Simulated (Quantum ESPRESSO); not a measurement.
# MnNi3: magnetism against a distortion at fixed volume

How does a distortion at fixed volume change the magnetic state of MnNi3?

Program: Quantum ESPRESSO 7.5. Level of theory: PBE; plane waves with GBRV 1.5 PBE potentials, no spin-orbit coupling. Results are calculated unless marked as measured.

## Step 1: The structure

It takes space group Pm-3m (No. 221, cubic). The conventional cell has a = 3.590 Å, b = 3.590 Å, c = 3.590 Å, α = 90.00°, β = 90.00°, γ = 90.00°. Mn has 12 Ni at 2.54 Å nearest. Nearest to Ni lie 4 Mn at 2.54 Å and 8 Ni at 2.54 Å. Farther neighbours are not listed.

The lattice constants were typed from memory of published values and not checked against a source.

## Step 2: Factor along z 0.9043, ferro ++++

Lengths along Cartesian z scale by the factor and those normal to it by its inverse root. Atoms keep their fractional places. Seeded atoms are those given a starting moment.

pw.in

```
&CONTROL
  calculation = 'scf'
  prefix = 'pwscf'
  outdir = './tmp'
  pseudo_dir = './pseudo'
  disk_io = 'nowf'
  tprnfor = .true.
  tstress = .true.
/
&SYSTEM
  ibrav = 0
  celldm(1) = 8
  nat = 4
  ntyp = 2
  ecutwfc = 40
  ecutrho = 280
  nbnd = 48
  occupations = 'smearing'
  smearing = 'fd'
  degauss = 0.00367493
  nspin = 2
  starting_magnetization(1) = 0.2333
  starting_magnetization(2) = 0.0556
/
&ELECTRONS
  conv_thr = 8d-09
  electron_maxstep = 150
  mixing_beta = 0.3
/
ATOMIC_SPECIES
Mn     54.9380 mn_pbe_v1.5.uspp.F.UPF
Ni     58.6934 ni_pbe_v1.4.uspp.F.UPF
CELL_PARAMETERS alat
   0.8917581008255    0.0000000000000    0.0000000000000
   0.0000000000000    0.8917581008255    0.0000000000000
   0.0000000000000    0.0000000000000    0.7668596013565
ATOMIC_POSITIONS crystal
Mn      0.0000000000    0.0000000000    0.0000000000
Ni      0.0000000000    0.5000000000    0.5000000000
Ni      0.5000000000    0.0000000000    0.5000000000
Ni      0.5000000000    0.5000000000    0.0000000000
K_POINTS automatic
8 8 8 0 0 0
```

The run is started by

```
$ OMP_NUM_THREADS=1 mpirun -n 4 pw.x -nk 4 -in pw.in > pw.out
```

What it wrote:

```text
Program PWSCF v.7.5 starts

     Message from routine setup:
     using ibrav=0 with symmetry is DISCOURAGED, use correct ibrav instead

     K-points division:     npool     =       4
     Subspace diagonalization in iterative solution of the eigenvalue problem:

     bravais-lattice index     =            0
     lattice parameter (alat)  =       8.0000  a.u.
     unit-cell volume          =     312.2338 (a.u.)^3
     number of atoms/cell      =            4
     number of atomic types    =            2
     number of electrons       =        69.00
     number of Kohn-Sham states=           48
     kinetic-energy cutoff     =      40.0000  Ry
     charge density cutoff     =     280.0000  Ry
     scf convergence threshold =      8.0E-09
     mixing beta               =       0.3000
     number of iterations used =            8  plain     mixing
     Exchange-correlation=  SLA  PW   PBX  PBC
                           (   1   4   3   4   0   0   0)

     celldm(1)=   8.000000  celldm(2)=   0.000000  celldm(3)=   0.000000
     celldm(4)=   0.000000  celldm(5)=   0.000000  celldm(6)=   0.000000

     crystal axes: (cart. coord. in units of alat)
               a(1) = (   0.891758   0.000000   0.000000 )
               a(2) = (   0.000000   0.891758   0.000000 )
               a(3) = (   0.000000   0.000000   0.766860 )

     reciprocal axes: (cart. coord. in units 2 pi/alat)
               b(1) = (  1.121380  0.000000  0.000000 )
               b(2) = (  0.000000  1.121380  0.000000 )
               b(3) = (  0.000000  0.000000  1.304020 )

     PseudoPot. # 1 for Mn read from file:
     mn_pbe_v1.5.uspp.F.UPF
     Pseudo is Ultrasoft + core correction, Zval = 15.0

     PseudoPot. # 2 for Ni read from file:
     ni_pbe_v1.4.uspp.F.UPF
     Pseudo is Ultrasoft + core correction, Zval = 18.0

     atomic species   valence    mass     pseudopotential
     Mn               15.00    54.93800     Mn( 1.00)
     Ni               18.00    58.69340     Ni( 1.00)

     Starting magnetic structure
     atomic species   magnetization
     Mn              0.233
     Ni              0.056

     16 Sym. Ops., with inversion, found

   Cartesian axes

     site n.     atom                  positions (alat units)
         1        Mn     tau(   1) = (   0.0000000   0.0000000   0.0000000  )
         2        Ni     tau(   2) = (   0.0000000   0.4458791   0.3834298  )
         3        Ni     tau(   3) = (   0.4458791   0.0000000   0.3834298  )
         4        Ni     tau(   4) = (   0.4458791   0.4458791   0.0000000  )

     number of k points=    75  Fermi-Dirac smearing, width (Ry)=  0.0037
                       cart. coord. in units 2pi/alat
        k(    1) = (   0.0000000   0.0000000   0.0000000), wk =   0.0019531
        k(    2) = (   0.0000000   0.0000000   0.1630025), wk =   0.0039062
        k(    3) = (   0.0000000   0.0000000   0.3260049), wk =   0.0039062
        k(    4) = (   0.0000000   0.0000000   0.4890074), wk =   0.0039062
        k(    5) = (   0.0000000   0.0000000  -0.6520098), wk =   0.0019531
        [... 70 further k-points ...]

     Dense  grid:    24669 G-vectors     FFT dimensions: (  40,  40,  36)

     Smooth grid:    10657 G-vectors     FFT dimensions: (  30,  30,  25)

     Check: negative core charge=   -0.000040
     Generating pointlists ...
     new r_m :   0.2426 (alat units)  1.9406 (a.u.) for type    1
     new r_m :   0.2426 (alat units)  1.9406 (a.u.) for type    2

     Initial potential from superposition of free atoms

     starting charge      62.4999, renormalised to      69.0000
     Starting wfcs are   52 randomized atomic wfcs

     Self-consistent Calculation

     iteration #  1     ecut=    40.00 Ry     beta= 0.30
     Davidson diagonalization with overlap
     ethr =  1.00E-02,  avg # of iterations =  3.9

     total energy              =   -1217.89721041 Ry
     estimated scf accuracy    <      95.40682103 Ry

     total magnetization       =     1.98 Bohr mag/cell
     absolute magnetization    =     2.00 Bohr mag/cell

     iteration #  2     ecut=    40.00 Ry     beta= 0.30
     Davidson diagonalization with overlap
     ethr =  1.00E-02,  avg # of iterations =  3.0

     total energy              =   -1237.21222645 Ry
     estimated scf accuracy    <      42.28651866 Ry

     total magnetization       =     0.22 Bohr mag/cell
     absolute magnetization    =     0.27 Bohr mag/cell

     [... further iterations left out ...]

     iteration # 23     ecut=    40.00 Ry     beta= 0.30
     Davidson diagonalization with overlap
     ethr =  1.12E-10,  avg # of iterations =  2.0

     negative rho (up, down):  0.000E+00 1.196E-04

     total energy              =   -1241.06089535 Ry
     estimated scf accuracy    <       0.00000002 Ry

     total magnetization       =     5.08 Bohr mag/cell
     absolute magnetization    =     5.51 Bohr mag/cell

     iteration # 24     ecut=    40.00 Ry     beta= 0.30
     Davidson diagonalization with overlap
     ethr =  2.34E-11,  avg # of iterations =  2.0

     negative rho (up, down):  0.000E+00 1.195E-04

     Magnetic moment per site  (integrated on atomic sphere of radius R)
     atom   1 (R=0.243)  charge= 13.2434  magn=  3.2464
     atom   2 (R=0.243)  charge= 16.6999  magn=  0.6412
     atom   3 (R=0.243)  charge= 16.6999  magn=  0.6412
     atom   4 (R=0.243)  charge= 16.6855  magn=  0.5818

     End of self-consistent calculation

     Number of k-points >= 100: set verbosity='high' to print the bands.

     the Fermi energy is    17.0549 ev

!    total energy              =   -1241.06089539 Ry
     estimated scf accuracy    <          2.7E-09 Ry
     smearing contrib. (-TS)   =      -0.00242512 Ry
     internal energy E=F+TS    =   -1241.05847027 Ry

     The total energy is F=E-TS. E is the sum of the following terms:
     one-electron contribution =    -685.74791260 Ry
     hartree contribution      =     384.55451105 Ry
     xc contribution           =    -133.33125051 Ry
     ewald contribution        =    -806.53381821 Ry

     total magnetization       =     5.08 Bohr mag/cell
     absolute magnetization    =     5.52 Bohr mag/cell

     convergence has been achieved in  24 iterations

     negative rho (up, down):  0.000E+00 1.195E-04

     Forces acting on atoms (cartesian axes, Ry/au):

     atom    1 type  1   force =     0.00000000    0.00000000    0.00000000
     atom    2 type  2   force =     0.00000000    0.00000000    0.00000000
     atom    3 type  2   force =     0.00000000    0.00000000    0.00000000
     atom    4 type  2   force =     0.00000000    0.00000000    0.00000000

     Total force =     0.000000     Total SCF correction =     0.000000

     Computing stress (Cartesian axis) and pressure

     negative rho (up, down):  0.000E+00 1.195E-04
          total   stress  (Ry/bohr**3)                   (kbar)     P=      -70.09
  -0.00069165   0.00000000   0.00000000         -101.75        0.00        0.00
   0.00000000  -0.00069165   0.00000000            0.00     -101.75        0.00
   0.00000000   0.00000000  -0.00004605            0.00        0.00       -6.77

=------------------------------------------------------------------------------=
   JOB DONE.
=------------------------------------------------------------------------------=
```

The job ended after 1.8 min (4 MPI ranks of Intel Xeon at 2.70GHz, shared host; peak memory 0.5 GiB).

Spin moment in the atom's sphere by atom:

```csv
atom,spin moment in the atom's sphere (μB)
Mn1,3.25
Ni2,0.64
Ni3,0.64
Ni4,0.58
```

Numbers from this step:

```yaml
smearing_term_ts: 0.03300 eV
pressure: -7.009 GPa
magnetization: 5.083 μB
absolute_magnetization: 5.515 μB
final_state: ferromagnetic
```

## Step 3: Factor along z 0.9043, no spin polarisation

Edit pw.in of step 2 so:

```diff
@@ -16,3 +16,3 @@
   ecutrho = 280
-  nbnd = 48
+  nbnd = 44
   occupations = 'smearing'
@@ -20,5 +20,2 @@
   degauss = 0.00367493
-  nspin = 2
-  starting_magnetization(1) = 0.2333
-  starting_magnetization(2) = 0.0556
 /
```

What it wrote:

```text
     [... lines left out ...]
Program PWSCF v.7.5 starts
     [... lines left out ...]
     number of atoms/cell      =            4
     [... lines left out ...]
     number of electrons       =        69.00
     number of Kohn-Sham states=           44
     kinetic-energy cutoff     =      40.0000  Ry
     charge density cutoff     =     280.0000  Ry
     scf convergence threshold =      8.0E-09
     [... lines left out ...]
     16 Sym. Ops., with inversion, found
     [... lines left out ...]
     number of k points=    75  Fermi-Dirac smearing, width (Ry)=  0.0037
     [... lines left out ...]
     iteration # 19     ecut=    40.00 Ry     beta= 0.30
     [... lines left out ...]
     the Fermi energy is    17.1208 ev
!    total energy              =   -1240.97706546 Ry
     estimated scf accuracy    <          9.0E-10 Ry
     smearing contrib. (-TS)   =      -0.00681301 Ry
     [... lines left out ...]
     convergence has been achieved in  19 iterations
     [... lines left out ...]
     Total force =     0.000000     Total SCF correction =     0.000000
     [... lines left out ...]
          total   stress  (Ry/bohr**3)                   (kbar)     P=     -171.05
     [... lines left out ...]
```

Wall time 33 s (4 MPI ranks); peak memory 0.39 GiB.

This step gave:

```yaml
smearing_term_ts: 0.09270 eV
pressure: -17.10 GPa
final_state: non-magnetic (no spin polarisation)
```

## Step 4: Factor along z 1.0913, ferro ++++

Edit pw.in of step 3 so:

```diff
@@ -16,3 +16,3 @@
   ecutrho = 280
-  nbnd = 44
+  nbnd = 48
   occupations = 'smearing'
@@ -20,2 +20,5 @@
   degauss = 0.00367493
+  nspin = 2
+  starting_magnetization(1) = 0.2333
+  starting_magnetization(2) = 0.0556
 /
@@ -30,5 +33,5 @@
 CELL_PARAMETERS alat
-   0.8917581008255    0.0000000000000    0.0000000000000
-   0.0000000000000    0.8917581008255    0.0000000000000
-   0.0000000000000    0.0000000000000    0.7668596013565
+   0.8117667357915    0.0000000000000    0.0000000000000
+   0.0000000000000    0.8117667357915    0.0000000000000
+   0.0000000000000    0.0000000000000    0.9254383312621
 ATOMIC_POSITIONS crystal
```

What it wrote:

```text
     [... lines left out ...]
Program PWSCF v.7.5 starts
     [... lines left out ...]
     number of atoms/cell      =            4
     [... lines left out ...]
     number of electrons       =        69.00
     number of Kohn-Sham states=           48
     kinetic-energy cutoff     =      40.0000  Ry
     charge density cutoff     =     280.0000  Ry
     scf convergence threshold =      8.0E-09
     [... lines left out ...]
     16 Sym. Ops., with inversion, found
     [... lines left out ...]
     number of k points=    75  Fermi-Dirac smearing, width (Ry)=  0.0037
     [... lines left out ...]
     iteration # 23     ecut=    40.00 Ry     beta= 0.30
     [... lines left out ...]
     Magnetic moment per site  (integrated on atomic sphere of radius R)
     atom   1 (R=0.237)  charge= 13.1170  magn=  3.2076
     atom   2 (R=0.237)  charge= 16.5568  magn=  0.6205
     atom   3 (R=0.237)  charge= 16.5568  magn=  0.6205
     atom   4 (R=0.237)  charge= 16.5759  magn=  0.5991
     [... lines left out ...]
     the Fermi energy is    17.0757 ev
!    total energy              =   -1241.05799549 Ry
     estimated scf accuracy    <          3.4E-09 Ry
     smearing contrib. (-TS)   =      -0.00237445 Ry
     [... lines left out ...]
     total magnetization       =     5.03 Bohr mag/cell
     absolute magnetization    =     5.47 Bohr mag/cell
     convergence has been achieved in  23 iterations
     [... lines left out ...]
     Total force =     0.000000     Total SCF correction =     0.000000
     [... lines left out ...]
          total   stress  (Ry/bohr**3)                   (kbar)     P=      -67.39
     [... lines left out ...]
```

It took 1.8 min on 4 MPI ranks; peak memory 0.49 GiB; 7.3 min of CPU time.

This step gave:

* smearing term TS: 0.03231 eV
* pressure: -6.739 GPa
* magnetization: 5.033 μB
* absolute magnetization: 5.468 μB
* final state: ferromagnetic
* largest moment: 3.208 μB

## Step 5: The series

The runs not shown differ from these in the moved quantity alone.

Final states:

```
tetragonal     ferro ++++  no spin polarisation
    0.9043  ferromagnetic          non-magnetic
    0.9287  ferromagnetic          non-magnetic
    0.9528  ferromagnetic          non-magnetic
    0.9765  ferromagnetic          non-magnetic
         1  ferromagnetic          non-magnetic
     1.023  ferromagnetic          non-magnetic
     1.046  ferromagnetic          non-magnetic
     1.069  ferromagnetic          non-magnetic
     1.091  ferromagnetic          non-magnetic
```

Table of largest site moment, ferro ++++ by tetragonal:

```
tetragonal (factor)  largest site moment, ferro ++++ (μB)
             0.9043                                  3.25
             0.9287                                  3.24
             0.9528                                  3.25
             0.9765                                  3.25
             1.0000                                  3.26
             1.0232                                  3.25
             1.0461                                  3.23
             1.0688                                  3.22
             1.0913                                  3.21
```

The energy less that of the parallel start, no spin polarisation by tetragonal:

| tetragonal (factor) | energy less that of the parallel start, no spin polarisation (meV a seeded atom) |
| --- | --- |
| 0.9043 | 285 |
| 0.9287 | 287 |
| 0.9528 | 288 |
| 0.9765 | 288 |
| 1.0000 | 288 |
| 1.0232 | 288 |
| 1.0461 | 288 |
| 1.0688 | 286 |
| 1.0913 | 284 |

Table of energy over the lowest by tetragonal; values in meV an atom:

| tetragonal (factor) | ferro ++++ | no spin polarisation |
| --- | --- | --- |
| 0.9043 | 42.0 | 327 |
| 0.9287 | 24.6 | 312 |
| 0.9528 | 11.1 | 299 |
| 0.9765 | 2.56 | 291 |
| 1.0000 | 0 | 288 |
| 1.0232 | 2.96 | 291 |
| 1.0461 | 12.3 | 300 |
| 1.0688 | 28.6 | 315 |
| 1.0913 | 51.8 | 336 |

## Step 6: Results

```
moment, parallel start       : 3.21 to 3.26 μB
states met from these starts : ferromagnetic
```

**Reading.** The moment of the parallel start goes from 3.25 μB at 0.9043 to 3.21 μB at 1.0913, by way of 3.26 μB. The net moment of the cell goes from 5.08 to 5.03 μB. The radius of the spheres follows the nearest distance, so part of the change of the site moments is the spheres'. Only a parallel start was run beside the spinless one, so opposed or spiral orders, which may lie lower, are not probed.

[Logs and program files are shortened in this print: banners, set-up blocks, solver, clock and traceback lines can be left out without a mark of their own.]

[Logs are printed without paths, hosts, clocks, repeated set-up lines and the standing remarks that a program may print on its own settings, such as how far it seeks lower states.]

[Hosts, paths, dates, database ids (printed as entryN), source tags and the programs' standing remarks are cut or masked in the printed files.]

[Where a cell is said to come from a database of computed structures, the database is the Materials Project.]
